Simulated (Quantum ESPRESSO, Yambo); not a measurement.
# A GW chain in Yambo: Te2Pt (1T monolayer), part 2 of 3

Wanted: ground state, empty states, screening and self-energy for Te2Pt (1T monolayer).

Quantum ESPRESSO 7.5 and Yambo 5.3.0; PBE and many-body steps on it, plane waves. Known limits of the many-body steps: not at the basis limit; no spin polarisation; d states lean on the start; no spin-orbit coupling.

So far. Step 2 (Ground state): The gap is indirect, with the least direct gap 0.30 eV higher. Step 3 (Bands along the symmetry lines): The gap is 0.790 eV, +0.036 eV from the run before at this level.

**4. Empty states on the mesh, 6×6×1 mesh, 138 bands**

Level of this step: DFT, PBE, plane waves, norm-conserving pseudopotentials (Quantum ESPRESSO).

The sums over transitions need many empty states on a uniform mesh; this step solves for them.

pw.in reads:

```
&control
  calculation = 'nscf'
  prefix = 'x'
  outdir = 'o'
  pseudo_dir = 'pseudo'
/
&system
  ibrav = 0
  nat = 3
  ntyp = 2
  ecutwfc = 88.0
  nbnd = 138
  force_symmorphic = .true.
/
&electrons
  conv_thr = 1e-9
  electron_maxstep = 80
  diago_full_acc = .true.
  diago_thr_init = 5e-6
/
ATOMIC_SPECIES
  Pt 195.08 Pt.upf
  Te 127.6 Te.upf
CELL_PARAMETERS angstrom
  4.0263586839 0.0000000000 0.0000000000
  -2.0131793420 3.4869289050 0.0000000000
  0.0000000000 0.0000000000 16.0000000000
ATOMIC_POSITIONS crystal
  Pt 0.0000000000 0.0000000000 0.5000000000
  Te 0.3333333333 0.6666666667 0.5870231947
  Te 0.6666666667 0.3333333333 0.4129768053
K_POINTS automatic
  6 6 1 0 0 0
```

On the command line:

```
$ OMP_NUM_THREADS=1 mpirun -n 4 pw.x -nk 4 -in pw.in > pw.out
```

Log:

```text
[banner, memory and clock lines left out]
Program PWSCF v.7.5 starts

     Atomic positions and unit cell read from directory:
     o/x.save/

     Message from routine setup:
     using ibrav=0 with symmetry is DISCOURAGED, use correct ibrav instead

     G-vector sticks info

     bravais-lattice index     =            0
     lattice parameter (alat)  =       7.6087  a.u.
     unit-cell volume          =    1515.9055 (a.u.)^3
     number of atoms/cell      =            3
     number of atomic types    =            2
     number of electrons       =        66.00
     number of Kohn-Sham states=          138
     kinetic-energy cutoff     =      88.0000  Ry
     charge density cutoff     =     352.0000  Ry
     Exchange-correlation= PBE
                           (   1   4   3   4   0   0   0)

     celldm(1)=   7.608715  celldm(2)=   0.000000  celldm(3)=   0.000000
     celldm(4)=   0.000000  celldm(5)=   0.000000  celldm(6)=   0.000000

     crystal axes: (cart. coord. in units of alat)
               a(1) = (   1.000000   0.000000   0.000000 )
               a(2) = (  -0.500000   0.866025   0.000000 )
               a(3) = (   0.000000   0.000000   3.973814 )

     reciprocal axes: (cart. coord. in units 2 pi/alat)
               b(1) = (  1.000000  0.577350 -0.000000 )
               b(2) = (  0.000000  1.154701  0.000000 )
               b(3) = (  0.000000 -0.000000  0.251647 )
     Pseudo is Norm-conserving + core correction, Zval = 18.0
     Generated using ONCVPSP code by D. R. Hamann
     Using radial grid of 1374 points,  8 beta functions with:
     Pseudo is Norm-conserving + core correction, Zval = 24.0
     Generated using ONCVPSP code by D. R. Hamann
     Using radial grid of 1294 points,  8 beta functions with:
     Pt               18.00   195.08000     Pt( 1.00)
     Te               24.00   127.60000     Te( 1.00)

     12 Sym. Ops., with inversion, found

   Cartesian axes

     site n.     atom                  positions (alat units)
         1        Pt     tau(   1) = (   0.0000000   0.0000000   1.9869069  )
         2        Te     tau(   2) = (  -0.0000000   0.5773503   2.3327209  )
         3        Te     tau(   3) = (   0.5000000   0.2886751   1.6410930  )

     number of k points=     7
                       cart. coord. in units 2pi/alat
        k(    1) = (   0.0000000   0.0000000   0.0000000), wk =   0.0555556
        k(    2) = (   0.0000000   0.1924501   0.0000000), wk =   0.3333333
        k(    3) = (   0.0000000   0.3849002   0.0000000), wk =   0.3333333
        k(    4) = (   0.0000000  -0.5773503   0.0000000), wk =   0.1666667
        k(    5) = (   0.1666667   0.2886751   0.0000000), wk =   0.3333333
        k(    6) = (   0.1666667   0.4811252   0.0000000), wk =   0.6666667
        k(    7) = (   0.3333333   0.5773503   0.0000000), wk =   0.1111111

     Dense  grid:   168973 G-vectors     FFT dimensions: (  45,  45, 192)

     The potential is recalculated from file :
     o/x.save/charge-density

     Starting wfcs are   36 randomized atomic wfcs +  102 random wfcs

     Band Structure Calculation

     End of band structure calculation

          k = 0.0000 0.0000 0.0000 ( 21151 PWs)   bands (ev):

  -157.9949-157.9949-108.0259-108.0259-108.0259-108.0259-107.9931-107.9930
   -97.2681 -51.4217 -51.4217 -51.3588 -35.2884 -35.2884 -35.2870 -35.2870
   -35.2623 -35.2623 -35.2537 -35.2537 -35.2471 -35.2470 -11.1542  -9.2208
    -3.4050  -3.3887  -3.3887  -1.6520  -1.6520  -0.2849   0.9562   1.5901
[...]
[... 6 further rows ...]
[...]
36.1620  36.7810

          k = 0.0000 0.1925 0.0000 ( 21186 PWs)   bands (ev):

  -157.9949-157.9949-108.0259-108.0259-108.0259-108.0259-107.9931-107.9930
[...]
[... 6 further rows ...]
[...]
36.2671  36.3710

          k = 0.0000 0.3849 0.0000 ( 21134 PWs)   bands (ev):

  -157.9949-157.9949-108.0259-108.0259-108.0259-108.0259-107.9931-107.9930
[...]
20.1235  20.1445  20.6212  20.6265  21.1528  21.2773  21.7472  21.9557
     [... 6 further rows ...]
    33.2894  33.4800  33.5505  33.7935  33.9570  34.2536  34.2713  34.5635
    35.0375  35.1484

          k = 0.0000-0.5774 0.0000 ( 21120 PWs)   bands (ev):

     [... further k-points ...]

     highest occupied, lowest unoccupied level (ev):     1.5901    2.5785

     XML data file, pseudopotentials, collected wavefunctions
```

It took 88 s on 4 MPI ranks of Arm Neoverse V1, shared host; peak memory 1.4 GiB; 5.9 min of CPU time.

This step gave:

| Item | Value |
| --- | --- |
| gap | 0.9884 eV |
| k of the valence top | 0, 0, 0 |
| k of the conduction bottom | 0, 0.1667, 0 |
| least direct gap | 1.252 eV |
| k points computed | 7 |
| lowest point of the top converged band, above the valence top | 33.41 eV |

On this mesh the gap is 0.988 eV. The earlier step found 0.754 eV, so this mesh misses an edge.

**5. Conversion and set-up**

This step: Yambo 5.3.0; conversion and set-up on PBE, plane waves, norm-conserving pseudopotentials.

The states are converted to the many-body program's format and the q mesh is built.

On the command line:

```
$ (cd o/x.save; p2y > p2y.log; mv SAVE ../..); yambo > setup.log
```

Log:

```text
 Yambo, version 5.3.0

 [02] CORE Variables Setup
 =========================

  [02.01] Unit cells
  ==================

  Cell kind             :  HCP
  Atoms in the cell     :  Pt  Te
  number of Pt atoms    :  1
  number of Te atoms    :  2

  List of atomic masses
  Mass of Pt    :  195.0800
  Mass of Te    :  127.6000

  List of atomic coordinates    : [cc]
  Pt1       :   0.00000   0.00000  15.11781  order 1
  Te1       : -0.44343E-09   4.3929       17.749      order 2
  Te2       :   3.80436   2.19645  12.48661  order 3

  Alat factors          :   7.60872   6.58934  30.23562 [a.u.]
  Direct lattice volume :   1515.91    [a.u.]
  Direct lattice vectors:  A[ 1 ]  A[ 2 ]  A[ 3 ]
   A[ 1 ]:  1.000000  0.000000  0.000000  [iru]
   7.608715  0.000000  0.000000  [cc]
   A[ 2 ]: -0.500000  1.000000  0.000000  [iru]
  -3.804358  6.589341  0.000000  [cc]
   A[ 3 ]:  0.000000  0.000000  1.000000  [iru]
    0.00000   0.00000  30.23562  [cc]

  Recip. lattice volume :  0.163632 [a.u.]
  Recip. lattice vectors:  B[ 1 ]  B[ 2 ]  B[ 3 ]
   B[ 1 ]:  1.000000  0.500000  0.000000  [iku]
   0.825788  0.476769 -0.000000  [cc]
   B[ 2 ]:  0.000000  1.000000  0.000000  [iku]
   0.000000  0.953538  0.000000  [cc]
   B[ 3 ]:  0.000000  0.000000  1.000000  [iku]
   0.000000 -0.000000  0.207807  [cc]

  [02.02] Symmetries
  ==================

  Inversion symmetry    : yes
  Spatial inversion     : yes
  Inversion index       :   7
  K-space Time-reversal : no
  Magnetic symmetries   : no
  Group table correct   : yes
  Symmetries units      :  [cc]

   [S  1]:   1.0000       0.0000       0.0000     -0.30709E-16   1.0000       0.0000       0.0000       0.0000       1.0000
   [S  2]:   1.0000       0.0000       0.0000      0.28678E-10  -1.0000       0.0000       0.0000       0.0000      -1.0000
   [S  3]: -0.500000  0.866025  0.000000 -0.866025 -0.500000  0.000000  0.000000  0.000000  1.000000
[...]
[S 11]:  0.500000  0.866025  0.000000  0.866025 -0.500000  0.000000  0.000000  0.000000  1.000000
   [S 12]:  0.500000 -0.866025  0.000000 -0.866025 -0.500000  0.000000  0.000000  0.000000  1.000000

  [02.03] Reciprocal space
  ========================

  nG shells         :   7451
  nG charge         :  168973
  nG WFs            :  24963
  nC WFs            :  21186
  G-vecs. in first 80 shells:  [ Number ]
     1    3    5    7    9   15   27   29   41
    53   55   67   79   81   93   99  101  113
   125  137  149  161  163  169  181  193  205
[...]
787   811   823   835   847   871   877   889
  ...
  Shell energy in first 80 shells:  [ mHa ]
[...]
3959.63      3976.48      3977.66      4091.55      4103.66      4113.15      4177.92      4232.02      4240.33
    4285.88      4431.10      4437.03      4473.09      4564.21      4631.35      4686.64      4858.19      4868.86
[...]
K/Q-points units:
  rlu = crystal or reduced units; cc = cartesian coordinates; iku = interal k-units

  K [1]          [rlu]:  0.000000  0.000000  0.000000
         WF components:  21151
  K [2]          [rlu]:  0.000000  0.166667  0.000000
         WF components:  21186
  K [3]          [rlu]:  0.000000  0.333333  0.000000
         WF components:  21134
  K [4]          [rlu]:  0.000000 -0.500000  0.000000
         WF components:  21120
  K [5]          [rlu]:  0.166667  0.166667  0.000000
         WF components:  21159
  K [6]          [rlu]:  0.166667  0.333333  0.000000
         WF components:  21110
  K [7]          [rlu]:  0.333333  0.333333  0.000000
         WF components:  21114

  [02.05] Energies & Occupations
  ==============================

  [X] === General ===
  [X] Electronic Temperature                        :  0.000000  0.000000 [eV K]
  [X] Bosonic    Temperature                        :  0.000000  0.000000 [eV K]
  [X] Finite Temperature mode                       : no
  [X] El. density                                   :  0.29381E+24 [cm-3]
  [X] Fermi Level                                   :  1.590123 [eV]

  [X] === Gaps and Widths ===
  [X] Conduction Band Min                           :  0.988375 [eV]
  [X] Valence Band Max                              :  0.000000 [eV]
  [X] Filled Bands                                  :   33
  [X] Empty Bands                                   :   34  138
  [X] Direct Gap                                    :  1.251668 [eV]
  [X] Direct Gap localized at k                     :  2
  [X] Indirect Gap                                  :  0.988375 [eV]
  [X] Indirect Gap between kpts                     :  1  2
  [X] Last valence band width                       :  1.626981 [eV]
  [X] 1st conduction band width                     :  1.331347 [eV]

  E @ K [1]:  [eV]
  -159.5850 -159.5850 -109.6160 -109.6160 -109.6160 -109.6160 -109.5832 -109.5831
[...]
occ @ K [1]
[...]
E @ K [2]:  [eV]
[...]
occ @ K [2]
[...]
E @ K [3]:  [eV]
[...]
occ @ K [3]
[...]
E @ K [4]:  [eV]
[...]
occ @ K [4]
[...]
E @ K [5]:  [eV]
[...]
occ @ K [5]
[...]
E @ K [6]:  [eV]
[...]
occ @ K [6]
[...]
E @ K [7]:  [eV]
[...]
occ @ K [7]
[...]
0.000000  0.000000  0.000000  0.000000  0.000000  0.000000  0.000000  0.000000
   0.000000  0.000000  0.000000  0.000000  0.000000  0.000000  0.000000  0.000000

 [03] Transferred momenta grid and indexing
 ==========================================

 IBZ Q-points                                      :   7
 BZ  Q-points                                      :   36

 K/Q-points units:
 rlu = crystal or reduced units; cc = cartesian coordinates; iku = interal k-units

 Q [1]          [rlu]:  0.000000  0.000000  0.000000
 Q [2]          [rlu]: -0.59099E-17  0.16667       0.0000
 Q [3]          [rlu]: -0.11820E-16  0.33333       0.0000
 Q [4]          [rlu]:  0.17730E-16 -0.50000       0.0000
 Q [5]          [rlu]:  0.166667  0.166667  0.000000
 Q [6]          [rlu]:  0.166667  0.333333  0.000000
 Q [7]          [rlu]:  0.333333  0.333333  0.000000

  [03.01] X indexes
  =================

   [03.01.01] Sigma indexes
   ========================

 [06] Game Over & Game summary
```

(Continued in part 3 of 3.)

[Paths, hosts, dates, memory and timing lines, banners, echoed tables and standing remarks are left out of the program output.]

[Logs are printed without paths, hosts, clocks, repeated set-up lines and the standing remarks that a program may print on its own settings, such as how far it seeks lower states.]

[Runs of the session that timed out or met a known fault of the program may be left out.]

[Hosts, paths, dates, database ids (printed as entryN), source tags and the programs' standing remarks are cut or masked in the printed files.]
